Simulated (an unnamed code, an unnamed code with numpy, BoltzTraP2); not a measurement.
## Zn2C (invented, antifluorite type): electron mobility, acoustic against temperature, fitted and tested on a withheld row

System: Zn2C (invented, antifluorite type), 1 C and 2 Zn in the cell, space group Fm-3m. Cell as run: a = 3.585, b = 3.585, c = 3.585 Å, angles 60.0, 60.0, 60.0°, 3 atoms. From the study “What limits the mobility in Zn2C (invented, antifluorite type)”.

Method: DFT LDA, scalar-relativistic, plane waves, PAW (unnamed code). Settings shared by all rows: cutoff 420 eV. The relaxation-time mobilities include in-scattering, computed again from the inputs after a first pass without it. The continuum model cannot tell whether a carrier traps itself on a few atoms, as holes do in many halides and oxides. Two models stand side by side: the polaron model dresses the carrier and counts polar modes alone, while the relaxation-time model keeps the bare mass and adds acoustic and impurity scattering, so their mobilities need not agree. Hellwarth's formula also reads low where kT is well under the phonon energy, by about 3kT/2ħω. These are closed-form models on parabolic, isotropic bands, good for trends.

Models at n = N_ionised = 1e16 cm^-3; no intervalley or optical deformation scattering.

The table, with one value held back:

| temperature (K) | electron mobility, acoustic (cm²/Vs) |
| --- | --- |
| 100 | 18500000 |
| 150 | 10400000 |
| 200 | 6820000 |
| 300 | ? |
| 400 | 2450000 |
| 500 | 1760000 |
| 700 | 1060000 |

Q: Choose a law, fit it, and give the withheld electron mobility, acoustic (temperature = 300 K).

**Law.** Phonon-limited mobilities often follow a power of the temperature over a limited range, a straight line of ln μ against ln T. Only rows from 200 K up are used. In symbols, ln μ = c0 + c1 ln T, with electron mobility, acoustic in cm²/Vs.

**Fit.** Least squares on 4 rows: the means are 6.01388 for ln T and 14.6754 for ln μ; the sums about the means are Sxx = 0.841449 and Sxy = -1.24909. So c1 = Sxy/Sxx = -1.4845 and c0 = 14.6754 − c1 × 6.01388 = 23.603.

| temperature (K) | ln T | ln μ | computed | fit | computed − fit |
| --- | --- | --- | --- | --- | --- |
| 200 | 5.2983 | 15.7354 | 6820000 | 6835728.8 | -15728.8 |
| 400 | 5.9915 | 14.7116 | 2450000 | 2442709.1 | 7290.9 |
| 500 | 6.2146 | 14.3808 | 1760000 | 1754029.6 | 5970.4 |
| 700 | 6.5511 | 13.8738 | 1060000 | 1064368.3 | -4368.3 |

The exponent is c1 = -1.48, so μ goes as T^-1.5 over this range. This recovers the T^(−3/2) law that the deformation-potential formula has built in.

**Prediction.** At temperature = 300 K, ln T = 5.7038, the fit gives ln μ = 15.1357, so the law predicts 3744163.9 cm²/Vs. The computed value is 3750000 cm²/Vs, 5836.1 above the prediction (0.2 % of it). The row lies between fitted rows, so this is an interpolation.

Wall times in the study that this comes from, which may hold more runs than are used here (LDA, Zn2C, 3 atoms), all on 2 threads of Arm Neoverse V1, shared host:

| program | run | k-mesh | cutoff | dense mesh | runs | wall time |
| --- | --- | --- | --- | --- | --- | --- |
| unnamed code | SCF | 6×6×6 | 420 eV | – | 1 | 0.55 s |
| unnamed code | cell relaxation | 8×8×8 | 420 eV | – | 1 | 5.6 s |
| unnamed code | cell relaxation | 12×12×12 | 420 eV | – | 2 | 4.3 to 5.3 s each |
| unnamed code | SCF, dense-mesh levels and bands, from a saved state | 12×12×12 | 420 eV | 20×20×20 | 1 | 4.5 s |
| unnamed code | SCF and states at listed k-points, from a saved state | 12×12×12 | 420 eV | – | 1 | 3.7 s |
| BoltzTraP2 | BoltzTraP2 interpolation and integration | – | – | 20×20×20 | 1 | 6 s |
| unnamed code | SCF and states at listed k-points | 10×10×10 | 420 eV | – | 4 | 1.3 to 2.4 s each |
| unnamed code | SCF | 10×10×10 | 420 eV | – | 1 | 1.1 s |
| unnamed code | relaxation of atoms and states at listed k-points | 10×10×10 | 420 eV | – | 2 | 6.9 to 7 s each |
| unnamed code | DFPT phonons | 12×12×12 | 420 eV | – | 1 | 81 s |

[Hosts, paths, dates, database ids (printed as entryN), source tags and the programs' standing remarks are cut or masked in the printed files.]
